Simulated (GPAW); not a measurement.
## 2H-TiCl2 monolayer: simulated STM images

Wanted: filled- and empty-state images of 2H-TiCl2 monolayer, with its work function.

Method: GPAW, PAW setups; layer in a repeated cell with vacuum, relaxation of atoms and in-plane cell, in the first sound run; inputs show where later runs differ, in GPAW 26.7.0.

## 1. The starting structure

The cell holds 3 atoms: 2 Cl and 1 Ti. Cell: a = 3.377 Å, b = 3.377 Å, c = 21.319 Å, α = 90.0°, β = 90.0°, γ = 120.0°. Vacuum lies along c.

## 2. Relaxing the atoms

The atoms are relaxed first, since the surface dipole, and with it the work function, follows the positions of the outer layers.

run.py

```python
import json
import numpy as np
from ase import Atoms
from ase.filters import FrechetCellFilter
from ase.optimize import BFGS
from gpaw import GPAW, PW

slab = Atoms(
    ['Cl', 'Ti', 'Cl'],
    positions=[
        [-0.00000, 1.94946, 9.00000],
        [0.00000, 0.00000, 10.65928],
        [-0.00000, 1.94946, 12.31856]],
    cell=[[3.37656, 0.0, 0.0], [-1.68828, 2.92419, 0.0], [0.0, 0.0, 21.3186]],
    pbc=[True, True, True])

slab.calc = GPAW(mode=PW(600), xc='PBE', kpts={'size': (9, 9, 1), 'gamma': True},
                 occupations={'name': 'fermi-dirac', 'width': 0.05}, nbands='160%',
                 convergence={'density': 1e-05}, maxiter=200,
                 symmetry={'tolerance': 1e-3}, txt='slab.txt')
result = {}
# The in-plane cell is free; stress needs a cell that repeats along all three vectors
path = []
opt = BFGS(FrechetCellFilter(slab, mask=[1, 1, 0, 0, 0, 1]), maxstep=0.2)
opt.attach(lambda: path.append((slab.get_potential_energy(), slab.positions.tolist(), slab.get_forces().tolist())))
result['relaxed'] = bool(opt.run(fmax=0.02, steps=45))
result['path'] = path
result['cell'] = slab.cell.tolist()
print('in-plane lattice', slab.cell.cellpar().round(4)[[0, 1, 5]])
energy = slab.get_potential_energy()
fermi = slab.calc.get_fermi_level()
v = slab.calc.get_electrostatic_potential().mean((0, 1)) - fermi
n = slab.calc.get_pseudo_density().mean((0, 1))
L = slab.cell[2, 2]
z = np.arange(len(v)) * L / len(v)
low, high = slab.positions[:, 2].min(), slab.positions[:, 2].max()
below, above = np.interp([low - 6.8, high + 6.8], z, v)
slopes = [np.interp(x, z, np.gradient(v, z)) for x in (low - 6.8, high + 6.8)]
eps = np.array([[slab.calc.get_eigenvalues(k, s) for k in range(len(slab.calc.get_ibz_k_points()))]
                for s in range(slab.calc.get_number_of_spins())]) - fermi
top, bottom = eps[eps < 0].max(), eps[eps > 0].min()
dipole = slab.get_dipole_moment()[2]
print(f'energy {energy:.4f} eV, Fermi level {fermi:.4f} eV, dipole {dipole:.5f} e A')
print(f'potential 6.8 A off the faces, from the Fermi level: lower {below:.4f} eV, upper {above:.4f} eV')
print(f'slope of the potential there: lower {slopes[0]:.5f}, upper {slopes[1]:.5f} eV/A')
print(f'nearest levels on the mesh: {top:.4f} and {bottom:.4f} eV')
print('magnetic moment', round(slab.get_magnetic_moment(), 3))
result.update(energy=energy, fermi=fermi, dipole=dipole, below=below, above=above, slopes=slopes, edges=[top, bottom],
              z=z.tolist(), v=v.tolist(), n=n.tolist(), positions=slab.positions.tolist(),
              forces=slab.get_forces(apply_constraint=False).tolist(), moments=slab.get_magnetic_moments().tolist())
json.dump(result, open('result.json', 'w'))
```

Started as:

```
> OMP_NUM_THREADS=1 OPENBLAS_NUM_THREADS=1 python run.py
```

The program printed:

```text
Step          Energy          fmax
BFGS:    0      -14.712197        0.855601
BFGS:    1      -14.747866        0.740450
BFGS:    2      -14.840765        0.257374
BFGS:    3      -14.846671        0.087370
BFGS:    4      -14.846723        0.064708
BFGS:    5      -14.846750        0.065272
BFGS:    6      -14.846787        0.048196
BFGS:    7      -14.846807        0.016434
in-plane lattice [  3.2724   3.2724 120.    ]
energy -14.8468 eV, Fermi level -0.6283 eV, dipole -0.00041 e A
potential 6.8 A off the faces, from the Fermi level: lower 3.8332 eV, upper 3.8350 eV
slope of the potential there: lower -0.00040, upper -0.00038 eV/A
nearest levels on the mesh: -0.4194 and 0.5025 eV
magnetic moment 0.0
```

Wall time 3.6 min (1 thread of Arm Neoverse V2, shared host); peak memory 0.3 GiB.

This run has no spin polarisation, although Ti can carry a moment.

Numbers from this step:

* dipole along the normal: -4.07e-4 e·Å
* levels nearest the Fermi level on the mesh: -0.4194, 0.5025 eV from the Fermi level

Table of electrostatic potential energy of an electron (without an applied field's), less the Fermi level, planar mean by z:

```csv
z (Å),"electrostatic potential energy of an electron (without an applied field's), less the Fermi level, planar mean (eV)"
0,3.83
1,3.83
2,3.83
3,3.83
4,3.83
5,3.83
6,3.83
7,3.79
8,2.58
9,-18.3
10,-6.19
11,-11.9
12,-14.3
13,0.0919
14,3.71
15,3.83
16,3.84
17,3.84
18,3.84
19,3.83
20,3.83
21,3.83
```

The pseudo valence density, planar mean oscillates, so the rows of the table below give means over windows of 0.5 Å about each position, cut where the curve ends. Its maxima inside the range that stand out by 2 % of the span (Å: e/Å³): 9.38: 0.550, 10.57: 1.31, 11.94: 0.550. Its minima: 9.89: 0.382, 11.43: 0.382.

Pseudo valence density, planar mean against z; means over each step:

z (Å), pseudo valence density, planar mean (e/Å³) and a bar:
```
      6.0       0.00 
      6.5       0.00 
      7.0       0.00 
      7.5       0.02 
      8.0       0.10 ###
      8.5       0.34 #########
      9.0       0.50 #############
      9.5       0.50 #############
     10.0       0.47 #############
     10.5       1.11 ##############################
     11.0       0.85 #######################
     11.5       0.43 ############
     12.0       0.52 ##############
     12.5       0.47 #############
     13.0       0.24 ######
     13.5       0.05 #
     14.0       0.01 
     14.5       0.00 
     15.0       0.00 
     15.5       0.00
```

The relaxation lowered the energy of the cell by 0.135 eV (energies extrapolated to zero smearing; the optimiser's log prints free energies). The largest force left on a free atom is 0.016 eV/Å.

## 3. The slab's potential

The work function is the vacuum plateau of the electrostatic potential less the Fermi level; a dipole layer lets the two faces have plateaus of their own.

This step: GPAW, PAW setups; slab in vacuum (GPAW 26.7.0).

The cell differs from the one that the last finished run ended in (c 21.319 → 21.172 Å).

run.py

```python
import json
import numpy as np
from ase import Atoms
from ase.dft.stm import STM
from gpaw import GPAW, PW

slab = Atoms(
    ['Cl', 'Ti', 'Cl'],
    positions=[
        [-0.00000, 1.88930, 9.00000],
        [-0.00000, -0.00000, 10.58613],
        [-0.00000, 1.88930, 12.17226]],
    cell=[[3.27236, 0.0, 0.0], [-1.63618, 2.83395, 0.0], [0.0, 0.0, 21.1723]],
    pbc=[True, True, False])

slab.calc = GPAW(mode=PW(400), xc='PBE', kpts={'size': (9, 9, 1), 'gamma': True},
                 occupations={'name': 'fermi-dirac', 'width': 0.05}, nbands='160%',
                 convergence={'density': 1e-05}, maxiter=200,
                 poissonsolver={'dipolelayer': 'xy'},
                 symmetry={'tolerance': 1e-3}, txt='slab.txt')
result = {}
energy = slab.get_potential_energy()
fermi = slab.calc.get_fermi_level()
v = slab.calc.get_electrostatic_potential().mean((0, 1)) - fermi
n = slab.calc.get_pseudo_density().mean((0, 1))
L = slab.cell[2, 2]
z = np.arange(len(v)) * L / len(v)
low, high = slab.positions[:, 2].min(), slab.positions[:, 2].max()
below, above = np.interp([low - 6.8, high + 6.8], z, v)
slopes = [np.interp(x, z, np.gradient(v, z)) for x in (low - 6.8, high + 6.8)]
eps = np.array([[slab.calc.get_eigenvalues(k, s) for k in range(len(slab.calc.get_ibz_k_points()))]
                for s in range(slab.calc.get_number_of_spins())]) - fermi
top, bottom = eps[eps < 0].max(), eps[eps > 0].min()
dipole = slab.get_dipole_moment()[2]
print(f'energy {energy:.4f} eV, Fermi level {fermi:.4f} eV, dipole {dipole:.5f} e A')
print(f'potential 6.8 A off the faces, from the Fermi level: lower {below:.4f} eV, upper {above:.4f} eV')
print(f'slope of the potential there: lower {slopes[0]:.5f}, upper {slopes[1]:.5f} eV/A')
print(f'nearest levels on the mesh: {top:.4f} and {bottom:.4f} eV')
print('magnetic moment', round(slab.get_magnetic_moment(), 3))
result.update(energy=energy, fermi=fermi, dipole=dipole, below=below, above=above, slopes=slopes, edges=[top, bottom],
              z=z.tolist(), v=v.tolist(), n=n.tolist(), positions=slab.positions.tolist(),
              forces=slab.get_forces(apply_constraint=False).tolist(), moments=slab.get_magnetic_moments().tolist())

# Images need the states of the whole zone, up to time reversal
slab.calc = slab.calc.fixed_density(symmetry={'point_group': False}, txt='states.txt', nbands='280%',
                                    convergence={'bands': 'CBM+2.3'})
stm = STM(slab)
result['stm'] = []
for bias in [-1.5, 2.0]:
    height = high + 3.5
    current = stm.get_averaged_current(bias, height)
    x, y, h = stm.scan(bias, current)
    i, f = divmod(height / L * stm.ldos.shape[2], 1)
    I = abs((1 - f) * stm.ldos[:, :, int(i)] + f * stm.ldos[:, :, int(i) + 1])
    print(f'bias {bias} V: mean current at 3.5 A {current:.4e}, corrugation {np.ptp(h):.4f} A')
    result['stm'].append(dict(bias=bias, current=current, h=(h - high).tolist(), I=I.tolist()))
json.dump(result, open('result.json', 'w'))
```

The program printed:

```text
energy -14.7293 eV, Fermi level -0.6029 eV, dipole -0.00041 e A
potential 6.8 A off the faces, from the Fermi level: lower 3.8276 eV, upper 3.8359 eV
slope of the potential there: lower -0.00003, upper 0.00003 eV/A
nearest levels on the mesh: -0.4191 and 0.5021 eV
magnetic moment 0.0
bias -1.5 V: mean current at 3.5 A 4.4245e-06, corrugation 0.1802 A
bias 2.0 V: mean current at 3.5 A 5.6652e-05, corrugation 0.0629 A
```

It took 69 s on 1 thread; peak memory 0.32 GiB.

This step gave:

```yaml
levels_nearest_the_fermi_level_on_the_mesh: -0.4191, 0.5021 eV from the Fermi level
upper_work_function: 3.836 eV
lower_work_function: 3.828 eV
corrugation_minus_1p5: 0.1802 Å
corrugation_2: 0.06295 Å
upper_ionisation_energy: 4.255 eV
```

Electrostatic potential energy of an electron (without an applied field's), less the Fermi level, planar mean against z:

z (Å), electrostatic potential energy of an electron (without an applied field's), less the Fermi level, planar mean (eV) and a bar from the least value:
```
        0        3.8 ##############################
        1        3.8 ##############################
        2        3.8 ##############################
        3        3.8 ##############################
        4        3.8 ##############################
        5        3.8 ##############################
        6        3.8 ##############################
        7        3.8 ##############################
        8        2.2 ############################
        9      -18.9 
       10       -7.2 ###############
       11      -10.3 ###########
       12      -16.5 ###
       13        0.9 ##########################
       14        3.7 ##############################
       15        3.8 ##############################
       16        3.8 ##############################
       17        3.8 ##############################
       18        3.8 ##############################
       19        3.8 ##############################
       20        3.8 ##############################
       21        3.8 ##############################
```

Table of pseudo valence density, planar mean by z:

z (Å), pseudo valence density, planar mean (e/Å³) and a bar from the least value:
```
     0.00       0.00 
     0.65       0.00 
     1.08       0.00 
     1.73       0.00 
     2.16       0.00 
     2.81       0.00 
     3.46       0.00 
     3.89       0.00 
     4.54       0.00 
     5.19       0.00 
     5.62       0.00 
     6.27       0.00 
     6.70       0.00 
     7.35       0.01 
     7.99       0.10 ###
     8.43       0.35 ##########
     9.07       0.50 ##############
     9.72       0.39 ###########
    10.15       0.65 ##################
    10.80       1.09 ##############################
    11.23       0.42 ###########
    11.88       0.55 ###############
    12.53       0.48 #############
    12.96       0.20 ######
    13.61       0.02 #
    14.26       0.00 
    14.69       0.00 
    15.34       0.00 
    15.77       0.00 
    16.42       0.00 
    17.07       0.00 
    17.50       0.00 
    18.15       0.00 
    18.80       0.00 
    19.23       0.00 
    19.88       0.00 
    20.31       0.00 
    20.96       0.00
```

Tip height over the top atom over a1 and a2. Sample bias -1.5 V, constant current at the mean current 3.5 Å over the top atom.

Ten even steps from '0' (3.41 Å) to '9' (3.59 Å):
```
0123456776543210
1234678887643210
2346799997643211
3467999997643222
4579999997543333
5689999986544544
6789999876555555
6789998765555555
6677776655444455
5566655554444455
4444444554444554
3333334554445543
2222235554455532
1111234555554321
0001234555543210
0012345666543210
```
Columns: a1 from 0 to 0.938; rows upwards: a2 from 0 to 0.938.

Local density of states summed over the bias window over a1 and a2. Sample bias -1.5 V, constant height 3.5 Å over the top atom.

Values in units of 1e-6 arbitrary, 16 rows by 16 columns:
```
3.7 3.7 3.9 4.1 4.3 4.5 4.7 4.8 4.8 4.7 4.5 4.3 4.1 3.9 3.7 3.7
3.8 3.9 4.1 4.4 4.6 4.9 5.0 5.0 5.0 4.9 4.6 4.4 4.1 3.9 3.8 3.7
3.9 4.1 4.4 4.7 5.0 5.2 5.2 5.2 5.2 5.0 4.7 4.4 4.1 3.9 3.8 3.8
4.0 4.3 4.6 5.0 5.3 5.3 5.3 5.3 5.3 5.0 4.6 4.3 4.0 3.9 3.9 3.9
4.2 4.5 4.9 5.2 5.3 5.3 5.3 5.3 5.2 4.9 4.5 4.2 4.1 4.1 4.1 4.1
4.4 4.7 5.0 5.2 5.3 5.3 5.3 5.2 5.0 4.7 4.4 4.3 4.3 4.4 4.3 4.3
4.6 4.8 5.0 5.2 5.3 5.3 5.2 5.0 4.8 4.6 4.4 4.4 4.4 4.4 4.4 4.4
4.6 4.8 5.0 5.2 5.3 5.2 5.0 4.8 4.6 4.5 4.4 4.4 4.4 4.4 4.4 4.5
4.6 4.7 4.9 5.0 5.0 4.9 4.7 4.6 4.5 4.4 4.4 4.4 4.4 4.4 4.4 4.5
4.4 4.5 4.6 4.7 4.6 4.5 4.4 4.4 4.4 4.4 4.3 4.3 4.3 4.4 4.4 4.4
4.2 4.3 4.4 4.4 4.3 4.2 4.3 4.4 4.4 4.4 4.3 4.3 4.4 4.4 4.4 4.3
4.0 4.1 4.1 4.1 4.0 4.1 4.3 4.4 4.4 4.4 4.3 4.4 4.4 4.4 4.3 4.1
3.9 3.9 3.9 3.9 3.9 4.1 4.4 4.4 4.4 4.4 4.4 4.4 4.4 4.4 4.1 3.9
3.8 3.7 3.8 3.8 3.9 4.1 4.3 4.4 4.4 4.4 4.4 4.4 4.3 4.1 3.9 3.8
3.7 3.7 3.7 3.8 3.9 4.1 4.3 4.4 4.5 4.5 4.4 4.3 4.1 3.9 3.8 3.7
3.7 3.7 3.8 3.9 4.0 4.2 4.4 4.6 4.6 4.6 4.4 4.2 4.0 3.9 3.8 3.7
```
Columns: a1 from 0 to 0.938; rows upwards: a2 from 0 to 0.938.

Tip height over the top atom over a1 and a2. Sample bias 2 V, constant current at the mean current 3.5 Å over the top atom.

Ten even steps from '_' (3.475 Å) to '@' (3.538 Å):
```
__..::--==++********++==--::..__
..::--++++**##%%##**++++--::..__
::--++****##%%%%##****++--::....
--==++**##@@@@@@##**++==--::..::
==++**##@@@@@@@@##**++==--....--
==**##%%@@@@@@%%##**==--..__..--
++**%%%%@@@@%%%%**++--..____..--
++**##########**++==::..__..::==
++************++==::..____..::==
==++++**++++==--::..______..::--
====++++====--....________....--
------------..______________..--
::::::::::..____........____..::
................::::::..........
______..::------====------::..__
____..::--====++++++====--::..__
```
Columns: a1 from 0 to 0.938; rows upwards: a2 from 0 to 0.938.

Local density of states summed over the bias window over a1 and a2. Sample bias 2 V, constant height 3.5 Å over the top atom.

Values in units of 1e-5 arbitrary, 16 rows by 16 columns:
```
5.4 5.5 5.5 5.6 5.7 5.8 5.8 5.9 5.9 5.8 5.8 5.7 5.6 5.5 5.5 5.4
5.5 5.5 5.6 5.7 5.8 5.9 5.9 6.0 5.9 5.9 5.8 5.7 5.6 5.5 5.5 5.4
5.5 5.6 5.7 5.8 5.9 6.0 6.0 6.0 6.0 5.9 5.8 5.7 5.6 5.5 5.5 5.5
5.6 5.7 5.8 5.9 6.0 6.1 6.1 6.1 6.0 5.9 5.8 5.7 5.6 5.5 5.5 5.5
5.7 5.8 5.9 6.0 6.1 6.2 6.2 6.1 6.0 5.9 5.8 5.7 5.6 5.5 5.5 5.6
5.7 5.8 5.9 6.0 6.1 6.2 6.1 6.0 5.9 5.8 5.7 5.6 5.5 5.4 5.5 5.6
5.8 5.9 6.0 6.0 6.1 6.1 6.0 6.0 5.9 5.8 5.6 5.5 5.4 5.4 5.5 5.6
5.8 5.9 5.9 6.0 6.0 6.0 5.9 5.9 5.8 5.7 5.6 5.5 5.4 5.5 5.6 5.7
5.8 5.8 5.9 5.9 5.9 5.9 5.8 5.8 5.7 5.6 5.5 5.4 5.4 5.5 5.6 5.7
5.7 5.8 5.8 5.8 5.8 5.8 5.7 5.6 5.6 5.5 5.4 5.4 5.4 5.5 5.6 5.6
5.7 5.7 5.7 5.7 5.7 5.7 5.6 5.5 5.5 5.4 5.4 5.4 5.4 5.5 5.5 5.6
5.6 5.6 5.6 5.6 5.6 5.6 5.5 5.4 5.4 5.4 5.4 5.4 5.4 5.4 5.5 5.6
5.5 5.5 5.5 5.5 5.5 5.5 5.4 5.4 5.5 5.5 5.5 5.5 5.4 5.4 5.5 5.5
5.5 5.5 5.5 5.5 5.5 5.5 5.5 5.5 5.6 5.6 5.6 5.5 5.5 5.5 5.5 5.5
5.4 5.4 5.4 5.5 5.5 5.6 5.6 5.6 5.7 5.7 5.6 5.6 5.6 5.5 5.5 5.4
5.4 5.4 5.5 5.5 5.6 5.7 5.7 5.8 5.8 5.8 5.7 5.7 5.6 5.5 5.5 5.4
```
Columns: a1 from 0 to 0.938; rows upwards: a2 from 0 to 0.938.

The layer is gapped, so the Fermi level lies somewhere inside the gap, set by smearing and numerics, and these work functions are no property of the material; the band edges below the vacuum level are. The potential is flat to 2.8e-5 eV/Å where it is read, so the vacuum is wide enough.

## 4. A changed run

One more run, with changed settings.

run.py: that of step 3 with these lines changed.

```diff
@@ -3,3 +3,2 @@
 from ase import Atoms
-from ase.dft.stm import STM
 from gpaw import GPAW, PW
@@ -15,5 +14,5 @@
 
-slab.calc = GPAW(mode=PW(400), xc='PBE', kpts={'size': (9, 9, 1), 'gamma': True},
+slab.calc = GPAW(mode=PW(400), xc='PBE', kpts={'size': (1, 1, 1), 'gamma': True},
                  occupations={'name': 'fermi-dirac', 'width': 0.05}, nbands='160%',
-                 convergence={'density': 1e-05}, maxiter=200,
+                 convergence={'density': 1e-05}, maxiter=50,
                  poissonsolver={'dipolelayer': 'xy'},
@@ -42,16 +41,2 @@
               forces=slab.get_forces(apply_constraint=False).tolist(), moments=slab.get_magnetic_moments().tolist())
-
-# Images need the states of the whole zone, up to time reversal
-slab.calc = slab.calc.fixed_density(symmetry={'point_group': False}, txt='states.txt', nbands='280%',
-                                    convergence={'bands': 'CBM+2.3'})
-stm = STM(slab)
-result['stm'] = []
-for bias in [-1.5, 2.0]:
-    height = high + 3.5
-    current = stm.get_averaged_current(bias, height)
-    x, y, h = stm.scan(bias, current)
-    i, f = divmod(height / L * stm.ldos.shape[2], 1)
-    I = abs((1 - f) * stm.ldos[:, :, int(i)] + f * stm.ldos[:, :, int(i) + 1])
-    print(f'bias {bias} V: mean current at 3.5 A {current:.4e}, corrugation {np.ptp(h):.4f} A')
-    result['stm'].append(dict(bias=bias, current=current, h=(h - high).tolist(), I=I.tolist()))
 json.dump(result, open('result.json', 'w'))
```

The program printed:

```text
energy -5.6766 eV, Fermi level -1.0135 eV, dipole -0.00040 e A
potential 6.8 A off the faces, from the Fermi level: lower 4.6290 eV, upper 4.6373 eV
slope of the potential there: lower -0.00003, upper 0.00003 eV/A
nearest levels on the mesh: -0.3501 and 0.3846 eV
magnetic moment 0.0
```

It took 3.8 s on 1 thread; peak memory 0.15 GiB.

The run finished. A setting was moved off its sound value on purpose, so it serves as a test and not as the result.

The fault put into the input: one k-point (kpts = [1, 1]).

The two runs compared:

| quantity | this run | sound run | difference |
| --- | --- | --- | --- |
| upper work function (eV) | 4.6373 | 3.8359 | 0.801 |
| lower work function (eV) | 4.6290 | 3.8276 | 0.801 |
| upper ionisation energy (eV) | 4.9874 | 4.2549 | 0.732 |

The two runs differ clearly in the lower work function: 4.63 eV against 3.83 eV.

## 5. Outcome

```yaml
work_function_upper_and_lower_face_fermi_level_placed_in_the_gap_by_the_smearing: 3.836 and 3.828 eV
ionisation_energy_from_the_upper_face_highest_filled_level_on_the_mesh: 4.25 eV
electron_affinity_from_the_upper_face_lowest_empty_kohn_sham_level_on_the_mesh: 3.33 eV
dipole_along_the_normal: -4.1e-4 e Å
corrugation_at_minus_1p5_v: 0.180 Å
corrugation_at_2_v: 0.0629 Å
```

The corrugation at constant current is largest at -1.5 V, where the tip height varies by 0.18 Å over the cell. Negative sample bias images filled states, positive bias empty ones. The levels nearest the Fermi level on the mesh lie 0.921 eV apart, so the slab is gapped there: the smearing puts the Fermi level inside the gap, and from either face the ionisation energy is the work function plus 0.42 eV. Both are Kohn-Sham levels on the mesh, and semilocal gaps are too small, so the affinity tends to come out too large and the ionisation energy too small. The images are of Tersoff-Hamann type: an s-wave tip, no tip-sample forces, heights closer than in a microscope. The starting lattice was a guess from atomic radii; the relaxation moved it by -3 %. Biases count from a Fermi level whose place in the gap is arbitrary, so only their reach past the band edges has a meaning. The small printed dipole stands for a step of 7.9 meV from the lower to the upper face, and the probes find 8.3 meV; values this small are near the numerical noise of both. The layer's cell and atoms come from the relaxation; spin-orbit coupling and temperature are left out.

[Logs are printed without paths, hosts, clocks, repeated set-up lines and the standing remarks that a program may print on its own settings, such as how far it seeks lower states.]

[Hosts, paths, dates, database ids (printed as entryN), source tags and the programs' standing remarks are cut or masked in the printed files.]
